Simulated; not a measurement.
# Calculated records

```xyz
8
Lattice="4.926 0.000 0.000 0.000 3.042 5.780 0.000 -3.042 5.780" Properties=species:S:1:pos:R:3 pbc="T T T" subject="Mg4AlTlCd2: relaxing a made-up structure" method="DFT, PBEsol, plane-wave PAW, files of the set soft_1, scalar-relativistic, no spin, cell and ions relaxed at zero pressure; PAW set soft_1 (and 1 further level or step)" program="unnamed code" settings_of_one_run="cutoff 420 eV, 5×5×5 k-mesh, Fermi-Dirac occupations, smearing width 0.05 eV, PAW set soft 1" cost="2 runs, 83 s in all on 4 threads of Arm Neoverse V2, shared host (the runs of this entry)" notes="Bands cross the Fermi level, so it is a metal or semimetal at this level. Spin-orbit coupling is left out, which can matter for elements this heavy." space_group_relaxed="Amm2" conventional_cell="a = 4.926, b = 6.084, c = 11.560 Å; α = 90.0°, β = 90.0°, γ = 90.0°" volume_per_atom="21.65 Å³ (guess 22.73)"
Tl    0.000    0.000    9.659
Cd    0.000   -1.505    6.772
Cd    0.000    1.505    6.772
Al    2.463    0.000    7.637
Mg    2.463    0.000    1.957
Mg    2.463   -1.512    4.892
Mg    2.463    1.512    4.892
Mg    0.000    0.000    3.844
```

[Logs are printed without paths, hosts, clocks, repeated set-up lines and the standing remarks that a program may print on its own settings, such as how far it seeks lower states.]

[Hosts, paths, dates, database ids (printed as entryN), source tags and the programs' standing remarks are cut or masked in the printed files.]
